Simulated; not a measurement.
# Pt(110) / 1 layer Rh(110) / Pt(110): resistance against film thickness, part 2 of 2

Aim: what a thin film of another metal adds to the resistance, first Pt(110) / 1 layer Rh(110) / Pt(110).

unnamed code; plane-wave DFT, LDA, PAW files; ballistic transport by layer matching (Landauer), zero bias; PAW set soft_1.

So far. Step 5 (With 7 layers, k-mesh 13×10×1, film layers 7): The conductance of the junction is 1.3e15 S/m², 1.3 % under the 1.3e15 S/m² of the last finished run, within the error estimates, leads' steps apart, of 4.8 and 5.4 %.

## 6. With 9 layers, k-mesh 13×10×1, film layers 9

The stack now holds 9 film layers; the k-mesh follows the cell, and the energies span -0.27 to 0.27 eV.

System of this step: Pt(110) / 9 layers Rh(110) / Pt(110). The cell holds 22 atoms: 13 Pt and 9 Rh. Its edges and angles: a = 2.773 Å, b = 3.922 Å, c = 29.405 Å, α = 90.0°, β = 90.0°, γ = 90.0°. It derives from Pt and Rh. Regions: lead, 13 atoms (13 Pt); films, 9 atoms (9 Rh). The structure is stacked along c, and the current runs across the ab planes.

File input.yaml:

```yaml
crystal:
  lattice:
    - [2.7731313745, 0.0, 0.0]
    - [0.0, 3.9218, 0.0]
    - [0.0, 0.0, 29.405291168]
  atoms:
    - { symbol: Pt, position: [0.0, 0.0, 0.0235768059] }
    - { symbol: Pt, position: [0.5, 0.5, 0.0707304178] }
    - { symbol: Pt, position: [0.0, 0.0, 0.1178840297] }
    - { symbol: Pt, position: [0.5, 0.5, 0.1650376416] }
    - { symbol: Pt, position: [0.0, 0.0, 0.2121912535] }
    - { symbol: Pt, position: [0.5, 0.5, 0.2593448654] }
    - { symbol: Rh, position: [0.0, 0.0, 0.3044218405] }
    - { symbol: Rh, position: [0.5, 0.5, 0.3474221789] }
    - { symbol: Rh, position: [0.0, 0.0, 0.3904225173] }
    - { symbol: Rh, position: [0.5, 0.5, 0.4334228557] }
    - { symbol: Rh, position: [0.0, 0.0, 0.4764231941] }
    - { symbol: Rh, position: [0.5, 0.5, 0.5194235324] }
    - { symbol: Rh, position: [0.0, 0.0, 0.5624238708] }
    - { symbol: Rh, position: [0.5, 0.5, 0.6054242092] }
    - { symbol: Rh, position: [0.0, 0.0, 0.6484245476] }
    - { symbol: Pt, position: [0.5, 0.5, 0.6935015227] }
    - { symbol: Pt, position: [0.0, 0.0, 0.7406551346] }
    - { symbol: Pt, position: [0.5, 0.5, 0.7878087465] }
    - { symbol: Pt, position: [0.0, 0.0, 0.8349623584] }
    - { symbol: Pt, position: [0.5, 0.5, 0.8821159703] }
    - { symbol: Pt, position: [0.0, 0.0, 0.9292695822] }
    - { symbol: Pt, position: [0.5, 0.5, 0.9764231941] }
kpoints:
  mp_grid: { grid: [13, 10, 1] }
hamiltonian:
  xc: lda
  pseudopotentials: { kind: paw, paw: { folder: soft_1 }, xc_functional: pbe }
scf:
  occupations: { method: fermi_dirac, width: 0.1 }
output:
  transmission:
    leads: [[0, 1]]
    kmesh: [26, 18]
    e_range: [-0.27, 0.27]
    de: 0.036
  write_potential: true
  write_density: true
  volumetric_format: npy
```

On the command line:

```
$ dft run input.yaml --threads 4 --pin off --max-ram 8192MiB --backend cpu --events-out ev --progress --plain --runs-dir out
```

Run time: 3.6 min. Hardware: 4 threads of AMD EPYC 9B45 (Zen 5), shared host; peak memory 2.9 GiB; 12 min of CPU time.

This step gave:

- free energy: -215709.4538 eV
- energy at zero smearing: -215708.8825 eV
- Fermi energy: 22.67 eV
- step of the lead's potential: 3.8 meV
- ballistic conductance of the lead: 2.14e15 S/m²
- estimated errors of the lead's conductance: 0, 4, 0.5 % (band edges, k-mesh, distance from neutral)
- lead conductance per cell: 3.009 G₀
- conductance of the junction: 1.18e15 S/m²
- junction conductance per cell: 1.660 G₀
- estimated errors of the junction's conductance: 0.2, 3.8, 5.1, 2.7, 0.4 % (energy step, band edges, k-mesh, leads' steps, distance from neutral)
- area resistance that the stack adds (contact term taken off, spin by spin): 0.3791 fΩ m²

Per spin. Transmission, zone mean against energy, zero at the Fermi level:

```csv
energy (eV),"transmission, zone mean"
-0.270,1.81
-0.234,1.81
-0.198,1.85
-0.162,1.86
-0.126,1.79
-0.090,1.80
-0.054,1.75
-0.018,1.70
0.018,1.63
0.054,1.57
0.090,1.51
0.126,1.41
0.162,1.41
0.198,1.37
0.234,1.34
0.270,1.24
```

The conductance of the junction is 1.2e15 S/m², 9.1 % under the 1.3e15 S/m² of the last finished run, no more than the error estimates, leads' steps apart, of 5.4 and 5.1 % together.

## 7. All levels side by side

Times are for 4 threads of AMD EPYC 9B45 (Zen 5), shared host. The series side by side:

```csv
no.,film layers,"area resistance that the stack adds (contact term taken off, spin by spin) (fΩ m²)",conductance of the junction (S/m²),time,memory (GiB)
1,1,0.1136,1.72e15,4.3 min,2.1
2,3,0.2568,1.39e15,2.7 min,2.6
3,5,0.2933,1.32e15,2.8 min,2.2
4,7,0.2987,1.30e15,3 min,2.5
5,9,0.3791,1.18e15,3.6 min,2.9
```

## 8. With 3 layers

A repeat with a changed input, to see how far the result depends on it.

This step: plane-wave DFT, LDA, PAW files; ballistic transport by layer matching (Landauer), zero bias; changed: output.transmission.kmesh = [20, 14]; PAW set soft_1.

System of this step: Pt(110) / 3 layers Rh(110) / Pt(110). The cell holds 16 atoms: 13 Pt and 3 Rh. Cell: a = 2.773 Å, b = 3.922 Å, c = 21.819 Å, α = 90.0°, β = 90.0°, γ = 90.0°. It derives from Pt and Rh. Regions: lead, 13 atoms (13 Pt); films, 3 atoms (3 Rh). The structure is stacked along c, and the current runs across the ab planes.

File input.yaml:

```yaml
crystal:
  lattice:
    - [2.7731313745, 0.0, 0.0]
    - [0.0, 3.9218, 0.0]
    - [0.0, 0.0, 21.8186663453]
  atoms:
    - { symbol: Pt, position: [0.0, 0.0, 0.031774758] }
    - { symbol: Pt, position: [0.5, 0.5, 0.0953242741] }
    - { symbol: Pt, position: [0.0, 0.0, 0.1588737901] }
    - { symbol: Pt, position: [0.5, 0.5, 0.2224233062] }
    - { symbol: Pt, position: [0.0, 0.0, 0.2859728223] }
    - { symbol: Pt, position: [0.5, 0.5, 0.3495223383] }
    - { symbol: Rh, position: [0.0, 0.0, 0.4102731449] }
    - { symbol: Rh, position: [0.5, 0.5, 0.468225242] }
    - { symbol: Rh, position: [0.0, 0.0, 0.5261773391] }
    - { symbol: Pt, position: [0.5, 0.5, 0.5869281456] }
    - { symbol: Pt, position: [0.0, 0.0, 0.6504776617] }
    - { symbol: Pt, position: [0.5, 0.5, 0.7140271777] }
    - { symbol: Pt, position: [0.0, 0.0, 0.7775766938] }
    - { symbol: Pt, position: [0.5, 0.5, 0.8411262099] }
    - { symbol: Pt, position: [0.0, 0.0, 0.9046757259] }
    - { symbol: Pt, position: [0.5, 0.5, 0.968225242] }
kpoints:
  mp_grid: { grid: [13, 10, 2] }
hamiltonian:
  xc: lda
  pseudopotentials: { kind: paw, paw: { folder: soft_1 }, xc_functional: pbe }
scf:
  occupations: { method: fermi_dirac, width: 0.1 }
output:
  transmission:
    leads: [[0, 1]]
    kmesh: [20, 14]
    e_range: [-0.27, 0.27]
    de: 0.036
  write_potential: true
  write_density: true
  volumetric_format: npy
```

Run time: 1.9 min. Hardware: 4 threads; peak memory 2.6 GiB; 6.3 min of CPU time.

Residual by cycle:

cycle, log10 residual and a bar from the least value:
```
        1        2.5 ##############################
        2        2.0 ############################
        3       -0.3 #####################
        4        0.2 #######################
        5       -0.6 ####################
        6       -3.2 ############
        7       -4.3 #########
        8       -4.4 ########
        9       -5.9 ####
       10       -7.2
```

The run finished with changed settings (output.transmission.kmesh = [20, 14]); it serves as a test.

Side by side:

```csv
quantity,this run,sound run,difference
ballistic conductance of the lead (S/m²),2.095e15,2.148e15,-5.3e13
lead conductance per cell (G₀),2.9402,3.0146,-0.0744
conductance of the junction (S/m²),1.364e15,1.385e15,-2.2e13
junction conductance per cell (G₀),1.9140,1.9443,-0.0303
"area resistance that the stack adds (contact term taken off, spin by spin) (fΩ m²)",0.25751,0.25678,7.3e-4
```

## 9. Outcome

```yaml
area_resistance_1_layer: 0.114 fΩ m²
area_resistance_3_layers: 0.257 fΩ m²
area_resistance_5_layers: 0.293 fΩ m²
area_resistance_7_layers: 0.299 fΩ m²
area_resistance_9_layers: 0.379 fΩ m²
```

What this shows: The stack adds 0.11 fΩ m² with 1 layer and 0.38 fΩ m² with 9. From 3 to 9 layers it grows by 48 %, though no single step exceeds the two runs' error estimates together; nothing scatters inside a perfect film, so this is no ohmic growth. Atoms sit on ideal sites and aren't relaxed. Spin-orbit coupling is left out, which matters for Pt. Rh(110) is stretched by 3.1 % in plane to fit Pt(110).

[Logs are printed without paths, hosts, clocks, repeated set-up lines and the standing remarks that a program may print on its own settings, such as how far it seeks lower states.]

[Hosts, paths, dates, database ids (printed as entryN), source tags and the programs' standing remarks are cut or masked in the printed files.]
